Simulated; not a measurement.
# Minibands of CdS/CdSe superlattices, part 2 of 4

Wanted: band edges and complex bands along the stacking of CdS/CdSe. The crystals are CdS zinc blende(001) and CdSe zinc blende(001), on a common net of side 4.292 Å (+2.2 % and -2.1 % against typed lattice constants near PBE's). Layer spacings come from each crystal relaxed along the normal on that net, and the joins take bond lengths estimated from both crystals. The stacks are then relaxed. The first steps treat the bulk crystals alone. r2SCAN has lattice constants of its own, so the true strain differs.

r2SCAN DFT, plane waves, PAW files (the session's first sound run).

So far, gap on path (eV): step 3 (band edges, strain 0.0219, crystal CdS zinc blende(001)) 1.37.

### Step 4. Relaxing along the normal, strain -0.021, crystal CdSe zinc blende(001)

System of this step: CdSe. Symmetry: I-4m2, No. 119, tetragonal system. Conventional cell: a = 4.292 Å, b = 4.292 Å, c = 6.291 Å, α = 90.00°, β = 90.00°, γ = 90.00°. Cd has 4 Se at 2.66 Å nearest. Nearest to Se lie 4 Cd at 2.66 Å. Farther neighbours and most contacts between anions are not listed.

The crystal is held to the common net and relaxed along the normal.

input.yaml reads:

```yaml
crystal:
  lattice:
    - [4.292, 0.0, 0.0]
    - [0.0, 4.292, 0.0]
    - [0.0, 0.0, 6.2911367732]
  atoms:
    - { symbol: Cd, position: [0.0, 0.0, 0.0] }
    - { symbol: Se, position: [0.5, 0.0, 0.25] }
    - { symbol: Cd, position: [0.5, 0.5, 0.5] }
    - { symbol: Se, position: [0.0, 0.5, 0.75] }
kpoints:
  mp_grid: { grid: [6, 6, 4] }
scf:
  occupations: { method: fixed }
  max_iter: 120
hamiltonian:
  xc: r2scan
output: {}
relax:
  f_tol: 0.01
  max_steps: 40
  cell: { fix: [a, b, angles] }
```

On the command line:

```bash
$ dft run input.yaml --threads 4 --pin off --max-ram 10240MiB --backend cpu --events-out ev --progress --plain --runs-dir out
```

Numbers of over 12 decimals in the logs are rounded to 6 here.

Output:

```text
[...]
Crystal: 4 atoms, lattice volume = 115.891 Å³
Basis set: ecut = 500 eV, 2903 PW (Γ), exchange–correlation on 128×128×192 points (64 copies of the dense FFT grid, shifted against one another)
Bands: 44, of which v1, the nominal top of the filled ones, is band 36 counted from 1 (35 counted from 0)
Symmetry: 16 space group operations
[...]
k-points: 30 of 144 (time reversal used)
[...]
SCF iter   1: F=—  HF=-27495.647167 eV  |F-HF|=—  |Δ(HF+E_count)|=         —  Δρ=5.19e-3  dr2=1.96e-2  dr2_τ=2.98e-2  ethr=1.77e-3  ⟨swp⟩=4.9  Hψ=4026  notcnv=0  defer=171
[...]
SCF iter   7: F=-27495.663933 eV  HF=-27495.663933 eV  |F-HF|=1.42e-8  |Δ(HF+E_count)|=   2.15e-7  Δρ=4.91e-6  dr2=2.53e-8  dr2_τ=1.09e-9  ethr=1.39e-10  ⟨swp⟩=4.0  Hψ=4501  notcnv=0
SCF 1 converged in 7 iterations: F = -27495.663933 eV  dr2 = 2.53e-8
[...]
relax step   1: F+E_penalty+E_count = -27495.66393300 eV  Δ(F+E_penalty+E_count) = +0.000e0 eV  max|allowed force component| = 2.082e-17 eV/Å  Δτ_max = 0.0000 Å  P = -0.256 GPa  Ω = 115.891 Å³  fix = [a, b, alpha, beta, gamma]  reactions: a -0.025, b -0.025 GPa  (7 SCF iters, dr2 threshold 1.00e-7 eV, accepted)
Crystal: 4 atoms, lattice volume = 114.573 Å³
Basis set: ecut = 500 eV, 2895 PW (Γ), exchange–correlation on 128×128×192 points (64 copies of the dense FFT grid, shifted against one another)
[...]
SCF iter   6: F=-27495.666983 eV  HF=-27495.666983 eV  |F-HF|=2.42e-8  |Δ(HF+E_count)|=   4.60e-7  Δρ=1.37e-5  dr2=1.43e-7  dr2_τ=2.87e-9  ethr=5.56e-10  ⟨swp⟩=4.0  Hψ=3981  notcnv=0
SCF 2 converged in 6 iterations: F = -27495.666983 eV  dr2 = 1.43e-7
relax step   2: F+E_penalty+E_count = -27495.66698273 eV  Δ(F+E_penalty+E_count) = -3.050e-3 eV  max|allowed force component| = 1.561e-17 eV/Å  Δτ_max = 0.0000 Å  P = +0.354 GPa  Ω = 114.573 Å³  energy of the carried Pulay correction = +3.103e-4 eV  fix = [a, b, alpha, beta, gamma]  reactions: a +0.503, b +0.503 GPa  (6 SCF iters, dr2 threshold 4.00e-7 eV, accepted)
Crystal: 4 atoms, lattice volume = 114.668 Å³
[...]
SCF iter   5: F=-27495.666977 eV  HF=-27495.666977 eV  |F-HF|=1.65e-9  |Δ(HF+E_count)|=   8.29e-9  Δρ=1.76e-6  dr2=2.94e-9  dr2_τ=1.38e-10  ethr=1.07e-11  ⟨swp⟩=4.0  Hψ=4171  notcnv=0
SCF 3 converged in 5 iterations: F = -27495.666977 eV  dr2 = 2.94e-9
relax step   3: F+E_penalty+E_count = -27495.66697681 eV  Δ(F+E_penalty+E_count) = +5.925e-6 eV  max|allowed force component| = 5.291e-17 eV/Å  Δτ_max = 0.0000 Å  P = +0.310 GPa  Ω = 114.668 Å³  energy of the carried Pulay correction = +2.879e-4 eV  fix = [a, b, alpha, beta, gamma]  reactions: a +0.465, b +0.465 GPa  (5 SCF iters, dr2 threshold 7.74e-9 eV, accepted)
[...]
SCF iter   5: F=-27495.666713 eV  HF=-27495.666713 eV  |F-HF|=0.00e0  |Δ(HF+E_count)|=  9.09e-11  Δρ=6.66e-8  dr2=2.59e-12  dr2_τ=1.60e-12  ethr=1.00e-12  ⟨swp⟩=4.0  Hψ=4140  notcnv=0
SCF 4 converged in 5 iterations: F = -27495.666713 eV  dr2 = 2.59e-12
relax step   4: F+E_penalty+E_count = -27495.66671258 eV  Δ(F+E_penalty+E_count) = +2.642e-4 eV  max|allowed force component| = 5.031e-17 eV/Å  Δτ_max = 0.0000 Å  P = +0.307 GPa  Ω = 114.668 Å³  fix = [a, b, alpha, beta, gamma]  reactions: a +0.463, b +0.463 GPa  stress off target by 4.54e-3 GPa on what of the cell is left free  SCF on the basis re-selected at this cell (its energy is not comparable with the rows above)  (5 SCF iters)
[...]
SCF converged after 5 iterations
Free energy (F): -27495.666713 eV
[...]
Internal energy: -27495.666713 eV  (E = F + TS)
E sigma→0 (E₀):  -27495.666713 eV
Fermi energy:    6.934392 eV
[...]
--- Stress (GPa, compression-positive) ---
        0.463460       0.000000      -0.000000
        0.000000       0.463460       0.000000
       -0.000000       0.000000      -0.004544
  P = ⅓ Tr σ = 0.3075 GPa (3.075 kbar)
--- Relaxed structure (3 steps of the walk, 3 accepted, 1 SCFs on fresh bases) ---
[...]
cell:  # Å, volume = 114.6678 Å³
    - [4.292, 0.0, 0]
    - [0.0, 4.292, 0.0]
    - [0, 0.0, 6.224750]
  atoms:
    - { symbol: Cd, position: [0, 0, 0] }
    - { symbol: Se, position: [0.500000, 0, 0.25] }
    - { symbol: Cd, position: [0.500000, 0.500000, 0.5] }
    - { symbol: Se, position: [0, 0.500000, 0.750000] }
```

The job ended after 20 s (4 threads of Arm Neoverse V2, shared host; peak memory 0.64 GiB).

Relaxation path:

```csv
step,energy less that of the first step (eV),largest force component (eV/Å),pressure (GPa),volume (Å³)
1,0.0000,0.0000,-0.26,115.89
2,-0.0030,0.0000,0.35,114.57
3,-0.0030,0.0000,0.31,114.67
4*,-0.0028,0.0000,0.31,114.67
```

Relaxation steps marked * repeat the geometry before them on a plane-wave basis chosen anew for their cell, so energy and pressure can jump there.

Forces are held to the 16 operations that the run works with; a distortion that breaks them can't arise in this run.

```csv
"conventional cell, symmetrised",before,after,change
a (Å),4.292,4.292,+0.0 %
b (Å),4.292,4.292,+0.0 %
c (Å),6.291,6.225,-1.1 %
volume (Å³/atom),28.97,28.67,-1.1 %
```

Final coordinates:

```xyz
4
Lattice="4.2920 0.0000 0.0000 0.0000 4.2920 0.0000 0.0000 0.0000 6.2248" Properties=species:S:1:pos:R:3 pbc="T T T"
Cd    0.0000    0.0000    0.0000
Se    2.1460    0.0000    1.5562
Cd    2.1460    2.1460    3.1124
Se    0.0000    2.1460    4.6686
```

Numbers from this step:

```yaml
free_energy: -27495.6667 eV
fermi_energy: 6.934 eV
pressure: 0.3075 GPa
```

### Step 5. Band edges, strain -0.021, crystal CdSe zinc blende(001)

The band edges of the next crystal.

Edit input.yaml of step 4 so:

```diff
@@ -4,3 +4,3 @@
     - [0.0, 4.292, 0.0]
-    - [0.0, 0.0, 6.2911367732]
+    - [0.0, 0.0, 6.2247503953]
   atoms:
@@ -12,2 +12,3 @@
   mp_grid: { grid: [6, 6, 4] }
+  band_path: { path: [VBM, CBM], npoints: 24 }
 scf:
@@ -17,6 +18,7 @@
   xc: r2scan
-output: {}
-relax:
-  f_tol: 0.01
-  max_steps: 40
-  cell: { fix: [a, b, angles] }
+output:
+  eigenvalues: true
+checkpoint:
+  write: CdSe.run
+  compress: false
+  write_wavefunctions: false
```

Output:

```text
[...]
Crystal: 4 atoms, lattice volume = 114.668 Å³
Basis set: ecut = 500 eV, 2895 PW (Γ), exchange–correlation on 128×128×192 points (64 copies of the dense FFT grid, shifted against one another)
Bands: 44, of which v1, the nominal top of the filled ones, is band 36 counted from 1 (35 counted from 0)
Symmetry: 16 space group operations
[...]
k-points: 30 of 144 (time reversal used)
[...]
SCF iter   1: F=—  HF=-27495.649310 eV  |F-HF|=—  |Δ(HF+E_count)|=         —  Δρ=5.22e-3  dr2=1.95e-2  dr2_τ=3.01e-2  ethr=1.77e-3  ⟨swp⟩=4.9  Hψ=4030  notcnv=0  defer=169
[...]
SCF iter   7: F=-27495.666713 eV  HF=-27495.666713 eV  |F-HF|=1.48e-8  |Δ(HF+E_count)|=   2.05e-7  Δρ=4.90e-6  dr2=2.55e-8  dr2_τ=1.01e-9  ethr=1.39e-10  ⟨swp⟩=9.0  Hψ=4955  notcnv=0
SCF 1 converged in 7 iterations: F = -27495.666713 eV  dr2 = 2.55e-8
[...]
SCF converged after 7 iterations
Free energy (F): -27495.666713 eV
[...]
Internal energy: -27495.666713 eV  (E = F + TS)
E sigma→0 (E₀):  -27495.666713 eV
Fermi energy:    6.934406 eV
[...]
--- Band table (eV; the first three rows and the last of 30) ---
  k-point 0: bands = [... 32 lower, 5.1663, 6.8509, 6.9344, 6.9344, 7.9579, 10.4691, 11.2035, 13.3966, ... 4 higher]
  k-point 1: bands = [... 32 lower, 5.3846, 5.7308, 6.6161, 6.6161, 9.1820, 10.6815, 11.2697, 12.6947, ... 4 higher]
  k-point 2: bands = [... 32 lower, 5.9541, 5.9541, 5.9541, 5.9541, 10.5453, 10.5453, 11.6642, 11.6642, ... 4 higher]
  k-point 29: bands = [... 32 lower, 4.6908, 4.6908, 4.7692, 4.7692, 12.2692, 12.2692, 12.3439, 12.3439, ... 4 higher]
```

Wall time 22 s (4 threads); peak memory 0.61 GiB; 86 s of CPU time.

Numbers from this step:

| Item | Value |
| --- | --- |
| gap on the k-mesh | 1.023 eV |
| gap on path | 1.023 eV, by band count; negative where bands overlap |

Levels at VBM (eV): -7.95, -7.91, -7.91, -7.79, -7.79, -7.74, -7.46, -4.11, -1.77, -1.77, -0.08, 0.00, 0.00, 1.02, 3.53, 4.27, 6.46, 6.46, 6.47.

The searched edges give 1.02 eV, as on the mesh.

### Step 6. Relaxation, stack CdS 2 / CdSe 6, atomic layers of each crystal 2×6

System of this step: CdS (2) / CdSe (6). The cell holds 8 atoms: 4 Cd, 1 S and 3 Se. Its edges and angles: a = 4.292 Å, b = 4.292 Å, c = 12.121 Å, α = 90.0°, β = 90.0°, γ = 90.0°. Regions: 0: CdS, 2 atoms (1 Cd and 1 S); 1: CdSe, 6 atoms (3 Cd and 3 Se). The structure's axis is c.

The stack is relaxed at a fixed cell, since the spacings at the joins were only estimated. The total length stays as laid.

input.yaml reads:

```yaml
crystal:
  lattice:
    - [4.292, 0.0, 0.0]
    - [0.0, 4.292, 0.0]
    - [0.0, 0.0, 12.1205407433]
  atoms:
    - { symbol: Cd, position: [0.0, 0.0, 0.0] }
    - { symbol: S, position: [0.5, 0.0, 0.1150327768] }
    - { symbol: Cd, position: [0.5, 0.5, 0.2255892568] }
    - { symbol: Se, position: [0.0, 0.5, 0.3539818452] }
    - { symbol: Cd, position: [0.0, 0.0, 0.4823744336] }
    - { symbol: Se, position: [0.5, 0.0, 0.610767022] }
    - { symbol: Cd, position: [0.5, 0.5, 0.7391596104] }
    - { symbol: Se, position: [0.0, 0.5, 0.8675521988] }
kpoints:
  mp_grid: { grid: [6, 6, 2] }
scf:
  occupations: { method: fixed }
  max_iter: 120
hamiltonian:
  xc: r2scan
output:
  eigenvalues: false
  forces: true
relax:
  f_tol: 0.02
  max_steps: 40
```

Output:

```text
settings of this run that can trade accuracy for cost: output.eigenvalues: false. Do not mix this run's numbers with those of runs without the same settings; the input reference describes each key
[...]
Crystal: 8 atoms, lattice volume = 223.276 Å³
Basis set: ecut = 500 eV, 5661 PW (Γ), exchange–correlation on 128×128×360 points (64 copies of the dense FFT grid, shifted against one another)
Bands: 81, of which v1, the nominal top of the filled ones, is band 67 counted from 1 (66 counted from 0)
Symmetry: 4 space group operations
[...]
k-points: 32 of 72
[...]
SCF iter   1: F=—  HF=-50419.034807 eV  |F-HF|=—  |Δ(HF+E_count)|=         —  Δρ=5.41e-3  dr2=4.18e-2  dr2_τ=6.09e-2  ethr=1.77e-3  ⟨swp⟩=5.0  Hψ=7363  notcnv=0  defer=363
[...]
SCF iter   6: F=-50419.071299 eV  HF=-50419.071298 eV  |F-HF|=1.75e-7  |Δ(HF+E_count)|=   7.78e-6  Δρ=2.20e-5  dr2=1.11e-6  dr2_τ=3.75e-8  ethr=7.46e-9  ⟨swp⟩=4.0  Hψ=7620  notcnv=0
SCF 1 converged in 6 iterations: F = -50419.071299 eV  dr2 = 1.11e-6
[...]
relax step   1: F+E_penalty+E_count = -50419.07129853 eV  Δ(F+E_penalty+E_count) = +0.000e0 eV  max|allowed force component| = 2.571e-1 eV/Å  Δτ_max = 0.0000 Å  (6 SCF iters, dr2 threshold 1.00e-5 eV, accepted)
[...]
SCF iter   7: F=-50419.080687 eV  HF=-50419.080688 eV  |F-HF|=2.39e-7  |Δ(HF+E_count)|=   2.94e-8  Δρ=1.34e-5  dr2=4.47e-7  dr2_τ=1.93e-8  ethr=3.08e-9  ⟨swp⟩=4.0  Hψ=7865  notcnv=0
SCF 2 converged in 7 iterations: F = -50419.080687 eV  dr2 = 4.47e-7
[...]
relax step   2: F+E_penalty+E_count = -50419.08068743 eV  Δ(F+E_penalty+E_count) = -9.389e-3 eV  max|allowed force component| = 1.867e-1 eV/Å  Δτ_max = 0.0739 Å  (7 SCF iters, dr2 threshold 4.13e-6 eV, accepted)
SCF iter   1: F=—  HF=-50419.016269 eV  |F-HF|=—  |Δ(HF+E_count)|=         —  Δρ=1.79e-3  dr2=5.80e-3  dr2_τ=1.40e-1  ethr=3.93e-5  ⟨swp⟩=5.2  Hψ=6035  notcnv=0  defer=378
[...]
SCF iter   6: F=-50419.085829 eV  HF=-50419.085829 eV  |F-HF|=1.27e-7  |Δ(HF+E_count)|=   3.36e-8  Δρ=1.82e-5  dr2=7.63e-7  dr2_τ=1.04e-8  ethr=1.63e-9  ⟨swp⟩=4.0  Hψ=7497  notcnv=0
SCF 3 converged in 6 iterations: F = -50419.085829 eV  dr2 = 7.63e-7
relax step   3: F+E_penalty+E_count = -50419.08582876 eV  Δ(F+E_penalty+E_count) = -5.141e-3 eV  max|allowed force component| = 2.361e-2 eV/Å  Δτ_max = 0.0239 Å  (6 SCF iters, dr2 threshold 2.18e-6 eV, accepted)
SCF iter   1: F=—  HF=-50419.085051 eV  |F-HF|=—  |Δ(HF+E_count)|=         —  Δρ=1.84e-4  dr2=6.34e-5  dr2_τ=1.44e-3  ethr=3.34e-7  ⟨swp⟩=4.0  Hψ=5475  notcnv=0  defer=382
[...]
SCF iter   5: F=-50419.085901 eV  HF=-50419.085901 eV  |F-HF|=1.57e-8  |Δ(HF+E_count)|=   6.76e-8  Δρ=5.23e-6  dr2=7.13e-8  dr2_τ=1.14e-9  ethr=7.46e-11  ⟨swp⟩=2.1  Hψ=8713  notcnv=0
SCF 4 converged in 5 iterations: F = -50419.085901 eV  dr2 = 7.13e-8
relax step   4: F+E_penalty+E_count = -50419.08590104 eV  Δ(F+E_penalty+E_count) = -7.228e-5 eV  max|allowed force component| = 4.799e-3 eV/Å  Δτ_max = 0.0027 Å  (5 SCF iters, accepted)
[...]
SCF iter   2: F=-50419.085901 eV  HF=-50419.085901 eV  |F-HF|=1.71e-9  |Δ(HF+E_count)|=   6.97e-9  Δρ=3.08e-6  dr2=3.12e-8  dr2_τ=1.07e-9  ethr=5.32e-11  ⟨swp⟩=3.0  Hψ=6854  notcnv=0
SCF 5 converged in 2 iterations: F = -50419.085901 eV  dr2 = 3.12e-8
SCF converged after 2 iterations
Free energy (F): -50419.085901 eV
[...]
Internal energy: -50419.085901 eV  (E = F + TS)
E sigma→0 (E₀):  -50419.085901 eV
Fermi energy:    6.764634 eV
[...]
--- Forces (eV/Å), atoms counted from 1 ---
  atom   1  Cd     0.00000000     0.00000000    -0.00002818
  atom   2  S      0.00000000     0.00000000    -0.00076446
  atom   3  Cd     0.00000000     0.00000000     0.00083671
  atom   4  Se     0.00000000     0.00000000    -0.00324879
  atom   5  Cd     0.00000000     0.00000000     0.00449846
  atom   6  Se     0.00000000     0.00000000    -0.00447534
  atom   7  Cd     0.00000000     0.00000000     0.00480364
  atom   8  Se     0.00000000     0.00000000    -0.00163790
  max |Σ_I F_I| component: 1.59e-5 eV/Å
--- Relaxed structure (4 steps of the walk, 4 accepted, 0 SCFs on fresh bases) ---
  F+E_penalty+E_count = -50419.08590104 eV   max|allowed force component| = 4.799e-3 eV/Å
  atoms:
    - { symbol: Cd, position: [0.0, 0.0, -0.0039084] }
    - { symbol: S, position: [0.5, 0.0, 0.111834] }
    - { symbol: Cd, position: [0.5, 0.5, 0.227523] }
    - { symbol: Se, position: [0.0, 0.5, 0.355470] }
    - { symbol: Cd, position: [0.0, 0.0, 0.483469] }
    - { symbol: Se, position: [0.5, 0.0, 0.611828] }
    - { symbol: Cd, position: [0.5, 0.5, 0.740055] }
    - { symbol: Se, position: [0.0, 0.5, 0.868186] }
[...]
```

Wall time 66 s (4 threads); peak memory 1.2 GiB.

The steps of the relaxation:

| step | energy less that of the first step (eV) | largest force component (eV/Å) |
| --- | --- | --- |
| 1 | 0.0000 | 0.2571 |
| 2 | -0.0094 | 0.1867 |
| 3 | -0.0145 | 0.0236 |
| 4 | -0.0146 | 0.0048 |

The run keeps the 4 symmetry operations that it works with, so distortions that break them were not tested.

The atoms that moved most (Å):

```csv
atom,dx,dy,dz,length
Cd1,0.000,0.000,-0.047,0.047
S2,0.000,0.000,-0.039,0.039
Cd3,0.000,0.000,0.023,0.023
Se4,0.000,0.000,0.018,0.018
Cd5,0.000,0.000,0.013,0.013
Se6,0.000,0.000,0.013,0.013
Cd7,0.000,0.000,0.011,0.011
Se8,0.000,0.000,0.008,0.008
```

Numbers from this step:

```yaml
free_energy: -50419.0859 eV
fermi_energy: 6.765 eV
```

The largest force component on a free atom ends at 0.0048 eV/Å.

### Step 7. Band edges of the superlattice, atomic layers of each crystal 2×6

The band edges of this cell are searched, off the mesh as well. The next step's energy window follows from its gap.

input.yaml reads:

```yaml
crystal:
  lattice:
    - [4.292, 0.0, 0.0]
    - [0.0, 4.292, 0.0]
    - [0.0, 0.0, 12.1205407433]
  atoms:
    - { symbol: Cd, position: [0.0, 0.0, -0.0039084007] }
    - { symbol: S, position: [0.5, 0.0, 0.1118341602] }
    - { symbol: Cd, position: [0.5, 0.5, 0.2275231113] }
    - { symbol: Se, position: [0.0, 0.5, 0.355469967] }
    - { symbol: Cd, position: [0.0, 0.0, 0.483469016] }
    - { symbol: Se, position: [0.5, 0.0, 0.6118280579] }
    - { symbol: Cd, position: [0.5, 0.5, 0.7400548071] }
    - { symbol: Se, position: [0.0, 0.5, 0.8681864247] }
kpoints:
  mp_grid: { grid: [6, 6, 2] }
  band_path: { path: [VBM, CBM], npoints: 24 }
scf:
  occupations: { method: fixed }
  max_iter: 120
hamiltonian:
  xc: r2scan
output:
  eigenvalues: true
  write_potential: true
  write_density: true
  volumetric_format: npy
  elf: true
```

Output:

```text
[...]
Crystal: 8 atoms, lattice volume = 223.276 Å³
Basis set: ecut = 500 eV, 5661 PW (Γ), exchange–correlation on 128×128×360 points (64 copies of the dense FFT grid, shifted against one another)
Bands: 81, of which v1, the nominal top of the filled ones, is band 67 counted from 1 (66 counted from 0)
Symmetry: 4 space group operations
[...]
k-points: 32 of 72
[...]
SCF iter   1: F=—  HF=-50419.049256 eV  |F-HF|=—  |Δ(HF+E_count)|=         —  Δρ=5.39e-3  dr2=4.05e-2  dr2_τ=6.08e-2  ethr=1.77e-3  ⟨swp⟩=4.9  Hψ=7757  notcnv=0  defer=365
[...]
SCF iter   8: F=-50419.085901 eV  HF=-50419.085901 eV  |F-HF|=2.00e-9  |Δ(HF+E_count)|=   3.40e-8  Δρ=1.70e-6  dr2=7.80e-9  dr2_τ=4.78e-10  ethr=7.46e-11  ⟨swp⟩=9.5  Hψ=10080  notcnv=0
SCF 1 converged in 8 iterations: F = -50419.085901 eV  dr2 = 7.80e-9
[...]
SCF converged after 8 iterations
Free energy (F): -50419.085901 eV
[...]
Internal energy: -50419.085901 eV  (E = F + TS)
E sigma→0 (E₀):  -50419.085901 eV
Fermi energy:    6.764623 eV
[...]
--- Band table (eV; the first three rows and the last of 32) ---
  k-point 0: bands = [... 63 lower, 5.8714, 6.7293, 6.7641, 6.7646, 7.8908, 10.3239, 10.4629, 10.4775, ... 10 higher]
  k-point 1: bands = [... 63 lower, 6.3435, 6.3439, 6.5334, 6.5340, 9.0772, 9.1175, 10.5386, 10.6221, ... 10 higher]
  k-point 2: bands = [... 63 lower, 5.8251, 5.9373, 6.4246, 6.6960, 8.9155, 10.4334, 10.5111, 10.7615, ... 10 higher]
  k-point 31: bands = [... 63 lower, 4.7792, 4.7802, 4.8298, 4.8439, 10.9599, 11.0041, 11.0350, 11.2319, ... 10 higher]
```

Wall time 2.1 min (4 threads); peak memory 1.7 GiB.

This step gave:

```yaml
gap_on_the_k_mesh: 1.126 eV
gap_on_path: 1.126 eV, by band count; negative where bands overlap
```

Levels at VBM (eV): -7.98, -7.98, -7.97, -7.97, -7.94, -7.92, -7.89, -7.83, -7.83, -7.73, -7.72, -7.71, -7.69, -7.69, -7.68, -7.65, -7.32, -3.97, -2.45, -2.41, -1.90, -1.90, -1.12, -1.12, -0.89, -0.89, -0.04, 0.00, 0.00, 1.13, 3.56, 3.70, 3.71, 4.23, 4.77, 4.83, 6.61, 6.61, 6.62.

Valence density in the ca plane at fractional y = 0.000, with atoms of Cd and S and Se within 0.2 Å of it. It is the smooth field of the valence electrons, not physical close to the nuclei.

Values in e/Å³, 7 rows by 16 columns, each cell a mean:
```
 8  0  0  0  0  0  1  9  6  0  0  0  0  0  0  7
 1  0  0  0  0  0  0  1  1  0  0  0  0  0  0  0
 0  1  1  0  0  0  0  0  0  5  4  0  0  0  0  0
 0  1  1  0  0  0  0  0  1 16 11  0  0  0  0  0
 0  1  1  0  0  0  0  0  0  2  1  0  0  0  0  0
 2  0  0  0  0  0  0  2  1  0  0  0  0  0  0  1
13  1  0  0  0  0  1 14  9  0  0  0  0  0  0 10
```
Columns run along c (12.1 Å), rows up along a (4.3 Å). Atoms in or near the plane, at fractional coordinates: Cd at (0.00, 0.00), S at (0.11, 0.50), Cd at (0.48, 0.00), Se at (0.61, 0.50).

ELF in the ca plane at fractional y = 0.000, with atoms of Cd and S and Se within 0.2 Å of it. It is the smooth field of the valence electrons, not physical close to the nuclei.

Ten even steps from '0' (0.01) to '9' (0.86), each cell a mean:
```
8631100000001146875211100000001258
5322432000000124543245421000001235
2247875200000112222588763100000122
2699998520000011136998886200000011
6997589730000001368866887410000002
8981079841000001479722688510000003
7994289840000001479843788410000003
4899898620000001258988887300000011
1369986410000111124798874100000111
3224653100000123432366642000001134
7521210000001135764122210000001246
9631000000001147985210000000001359
```
Columns run along c (12.1 Å), rows up along a (4.3 Å). Atoms in or near the plane, at fractional coordinates: Cd at (0.00, 0.00), S at (0.11, 0.50), Cd at (0.48, 0.00), Se at (0.61, 0.50).

Electrostatic potential energy in the ca plane at fractional y = 0.000, with atoms of Cd and S and Se within 0.2 Å of it. With pseudopotentials it is smooth inside the atoms' cores, unlike the true potential.

Ten even steps from '0' (-25 eV) to '9' (12 eV), each cell a mean:
```
0148999999999731012689999999998520
2368999999999863224789999999999742
5688899999999986567878899999999876
8864468999999998888544589999999998
9720016999999999986355359999999999
9600105999999999985467548999999999
9610005999999999985466448999999999
9841148999999999987433479999999999
7777789999999988778766799999999987
3578999999999874346889999999999853
1258999999999842113689999999998631
0147999999999731002589999999998520
```
Columns run along c (12.1 Å; values clipped at the 3rd and 97th percentile), rows up along a (4.3 Å). Atoms in or near the plane, at fractional coordinates: Cd at (0.00, 0.00), S at (0.11, 0.50), Cd at (0.48, 0.00), Se at (0.61, 0.50).

The searched edges give 1.13 eV, as on the mesh.

(Continued in part 3 of 4.)

[Logs are printed without paths, hosts, clocks, repeated set-up lines and the standing remarks that a program may print on its own settings, such as how far it seeks lower states.]

[Hosts, paths, dates, database ids (printed as entryN), source tags and the programs' standing remarks are cut or masked in the printed files.]
